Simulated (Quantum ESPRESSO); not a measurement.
# GaN/Ga(1-x)Al(x)N (10-10) interfaces, on the lattice of GaN, stepped through the share x of Al, part 4 of 9

Aim: how the results for GaN/Ga(1-x)Al(x)N (10-10) interfaces, on the lattice of GaN change with the share x of Al.

Quantum ESPRESSO 7.5; plane-wave DFT, PBE, GBRV ultrasoft pseudopotentials.

So far. Step 2 (Relaxing cell and ions of the reference):  The last row is no step: it is a fresh SCF in the final cell with a new plane-wave basis, +0 meV from the row before. Step 5 (Relaxing cell and ions, 0.25):  The last row is no step: it is a fresh SCF in the final cell with a new plane-wave basis, +3 meV from the row before.

### Step 6. SCF with pw.x, 0.25

The input, m0.bulk.in:

```
&control
  prefix = 'm0.bulk'
  outdir = './out'
  pseudo_dir = './pseudo'
  calculation = 'scf'
  tprnfor = .true.
/
&system
  ibrav = 0
  nat = 8
  ntyp = 3
  ecutwfc = 40
  ecutrho = 200
  occupations = 'smearing'
  smearing = 'fd'
  degauss = 0.002
  nbnd = 44
/
&electrons
  conv_thr = 1e-09
  mixing_beta = 0.4
  electron_maxstep = 120
/
ATOMIC_SPECIES
  Al  26.9815  al_pbe_v1.uspp.F.UPF
  N   14.0070  n_pbe_v1.2.uspp.F.UPF
  Ga  69.7230  ga_pbe_v1.4.uspp.F.UPF
CELL_PARAMETERS angstrom
  3.21752206800000 0.00000000000000 0.00000000000000
  0.00000000000000 5.24166076800000 0.00000000000000
  0.00000000000000 0.00000000000000 5.50556881000000
ATOMIC_POSITIONS crystal
  Al  0.500000000000 0.499624336700 0.167667166900
  N   0.500000000000 0.866416872500 0.168272514900
  Ga  0.000000000000 0.000896419600 0.330777677000
  N   0.000000000000 0.381960684300 0.324281712600
  Ga  0.000000000000 0.500251570100 0.666816818400
  N   0.000000000000 0.878693218800 0.667083652600
  Ga  0.500000000000 0.000800590000 0.834775172800
  N   0.500000000000 0.379356308000 0.840325284900
K_POINTS automatic
  10 6 6 0 0 0
```

Started as:

```console
$ OMP_NUM_THREADS=1 mpirun -n 4 pw.x -nk 4 -in m0.bulk.in > m0.bulk.out
```

The log of the run:

```text
[banner, memory and clock lines left out]
Program PWSCF v.7.5 starts
[citation notice left out]

[...]
Message from routine setup:
[...]
bravais-lattice index     =            0
     lattice parameter (alat)  =       6.0802  a.u.
     unit-cell volume          =     626.5983 (a.u.)^3
     number of atoms/cell      =            8
     number of atomic types    =            3
     number of electrons       =        80.00
     number of Kohn-Sham states=           44
     kinetic-energy cutoff     =      40.0000  Ry
     charge density cutoff     =     200.0000  Ry
     scf convergence threshold =      1.0E-09
     mixing beta               =       0.4000
     number of iterations used =            8  plain     mixing
     Exchange-correlation=  SLA  PW   PBX  PBC
                           (   1   4   3   4   0   0   0)

[...]
PseudoPot. # 1 for Al read from file:
     ./pseudo/al_pbe_v1.uspp.F.UPF
     Pseudo is Ultrasoft + core correction, Zval =  3.0
     Generated by new atomic code, or converted to UPF format
     Using radial grid of  893 points,  3 beta functions with:
                l(1) =   0
                l(2) =   1
                l(3) =   2
     Q(r) pseudized with  8 coefficients,  rinner =    0.900   0.900   0.900
                                                       0.900   0.900

     PseudoPot. # 2 for N  read from file:
     ./pseudo/n_pbe_v1.2.uspp.F.UPF
     Pseudo is Ultrasoft + core correction, Zval =  5.0
     Generated by new atomic code, or converted to UPF format
     Using radial grid of  729 points,  4 beta functions with:
                l(1) =   0
                l(2) =   0
                l(3) =   1
                l(4) =   1
     Q(r) pseudized with  8 coefficients,  rinner =    0.900   0.900   0.900

     PseudoPot. # 3 for Ga read from file:
     ./pseudo/ga_pbe_v1.4.uspp.F.UPF
     Pseudo is Ultrasoft + core correction, Zval = 19.0
     Generated by new atomic code, or converted to UPF format
     Using radial grid of  871 points,  6 beta functions with:
                l(1) =   0
                l(2) =   0
                l(3) =   1
                l(4) =   1
                l(5) =   2
                l(6) =   2
     Q(r) pseudized with  8 coefficients,  rinner =    1.250   1.250   1.250
                                                       1.250   1.250

     atomic species   valence    mass     pseudopotential
     Al                3.00    26.98150     Al( 1.00)
     N                 5.00    14.00700     N ( 1.00)
     Ga               19.00    69.72300     Ga( 1.00)

      2 Sym. Ops. (no inversion) found

[...]
number of k points=   120  Fermi-Dirac smearing, width (Ry)=  0.0020

     Number of k-points >= 100: set verbosity='high' to print them.

     Dense  grid:    29929 G-vectors     FFT dimensions: (  27,  45,  48)

     Smooth grid:    21383 G-vectors     FFT dimensions: (  25,  40,  45)

     Check: negative core charge=   -0.000002

     Initial potential from superposition of free atoms

     starting charge      76.9975, renormalised to      80.0000
     Starting wfcs are   56 randomized atomic wfcs

     per-process dynamical memory:    86.9 Mb

     Self-consistent Calculation

     iteration #  1     ecut=    40.00 Ry     beta= 0.40
     Davidson diagonalization with overlap
     ethr =  1.00E-02,  avg # of iterations =  2.3

     total energy              =   -1329.42216495 Ry
     estimated scf accuracy    <      12.82282394 Ry

     iteration #  2     ecut=    40.00 Ry     beta= 0.40
[...]
total energy              =   -1333.61752841 Ry
     estimated scf accuracy    <       0.89366249 Ry

     iteration #  3     ecut=    40.00 Ry     beta= 0.40
[...]
total energy              =   -1333.67910499 Ry
     estimated scf accuracy    <       0.08497899 Ry

     iteration #  4     ecut=    40.00 Ry     beta= 0.40
[...]
total energy              =   -1333.69119400 Ry
     estimated scf accuracy    <       0.01018932 Ry

     iteration #  5     ecut=    40.00 Ry     beta= 0.40
[...]
total energy              =   -1333.69174204 Ry
     estimated scf accuracy    <       0.00247362 Ry

     iteration #  6     ecut=    40.00 Ry     beta= 0.40
[...]
total energy              =   -1333.69161663 Ry
     estimated scf accuracy    <       0.00061710 Ry

[...]
iteration # 10     ecut=    40.00 Ry     beta= 0.40
[...]
total energy              =   -1333.69184122 Ry
     estimated scf accuracy    <       0.00000015 Ry

     iteration # 11     ecut=    40.00 Ry     beta= 0.40
[...]
total energy              =   -1333.69184126 Ry
     estimated scf accuracy    <       0.00000002 Ry

     iteration # 12     ecut=    40.00 Ry     beta= 0.40
[...]
total energy              =   -1333.69184126 Ry
     estimated scf accuracy    <          1.2E-09 Ry

     iteration # 13     ecut=    40.00 Ry     beta= 0.40
[...]
End of self-consistent calculation

     Number of k-points >= 100: set verbosity='high' to print the bands.

     the Fermi energy is    10.8600 ev

!    total energy              =   -1333.69184126 Ry
     estimated scf accuracy    <          1.1E-10 Ry
     smearing contrib. (-TS)   =      -0.00000000 Ry
     internal energy E=F+TS    =   -1333.69184126 Ry

     The total energy is F=E-TS. E is the sum of the following terms:
     one-electron contribution =   -1130.51244135 Ry
     hartree contribution      =     606.05691352 Ry
     xc contribution           =    -171.96264216 Ry
     ewald contribution        =    -637.27367128 Ry

     convergence has been achieved in  13 iterations

     Forces acting on atoms (cartesian axes, Ry/au):

     atom    1 type  1   force =     0.00000000   -0.00016687   -0.00003756
     atom    2 type  2   force =     0.00000000   -0.00015597   -0.00001517
     atom    3 type  3   force =     0.00000000   -0.00009633    0.00027851
     atom    4 type  2   force =     0.00000000    0.00005399    0.00006380
     atom    5 type  3   force =     0.00000000    0.00016454   -0.00018666
     atom    6 type  2   force =     0.00000000   -0.00016775    0.00032490
     atom    7 type  3   force =     0.00000000    0.00017958   -0.00008647
     atom    8 type  2   force =     0.00000000    0.00018882   -0.00034135

     Total force =     0.000732     Total SCF correction =     0.000028

[...]
```

The job ended after 86 s (4 MPI ranks of Arm Neoverse V1, shared host; peak memory 0.55 GiB; 5.7 min of CPU time).

Read from the output:

```
free energy                          : -18145.8019 eV
Fermi energy                         : 10.86 eV
valence top, on the run's zero       : 9.473 eV
conduction bottom, on the run's zero : 11.59 eV
gap by band count                    : 2.117 eV
```

### Step 7. Potential by pp.x, 0.25

The input, m0.bulk.pot.in:

```
&inputpp
  prefix = 'm0.bulk'
  outdir = './out'
  filplot = 'm0.bulk.pot.dat'
  plot_num = 11
/
```

Started as:

```console
$ OMP_NUM_THREADS=1 mpirun -n 4 pp.x -in m0.bulk.pot.in > m0.bulk.pot.out
```

The log of the run:

```text
[banner, memory and clock lines left out]
Program POST-PROC v.7.5 starts

          URL

     ./out/m0.bulk.save/

     IMPORTANT: XC functional enforced from input :
     Exchange-correlation= PBE
                           (   1   4   3   4   0   0   0)
     Any further DFT definition will be discarded
     Please, verify this is what you really want

     Check: negative core charge=   -0.000002

     Calling punch_plot, plot_num =  11
     Writing data to file  m0.bulk.pot.dat
     Message from routine chdens:
     namelist plot not found or invalid, exiting
```

It took 0.88 s on 4 MPI ranks; peak memory 0.09 GiB; 3.2 s of CPU time.

Electrostatic potential energy of an electron; zero at the highest filled level of the SCF mesh. Table of potential energy, planar mean by z:

```tsv
z (Å)	potential energy, planar mean (eV)
0.00	1.06
0.23	0.197
0.46	-2.50
0.80	-8.33
1.03	-9.68
1.26	-9.15
1.49	-9.60
1.84	-9.86
2.06	-6.80
2.29	-2.72
2.52	0.196
2.87	0.857
3.10	-1.35
3.33	-5.24
3.56	-8.93
3.90	-9.68
4.13	-8.84
4.36	-9.40
4.59	-9.84
4.93	-5.67
5.16	-1.60
5.39	0.724
```

(Part 4 of 9 ends here.)

[Logs are printed without paths, hosts, clocks, repeated set-up lines and the standing remarks that a program may print on its own settings, such as how far it seeks lower states.]

[Hosts, paths, dates, database ids (printed as entryN), source tags and the programs' standing remarks are cut or masked in the printed files.]

[Maps of the electrostatic potential energy from the unnamed code leave out the sawtooth potential of an applied field or a dipole correction, so their vacuum need not be flat; planar profiles and work functions include it.]
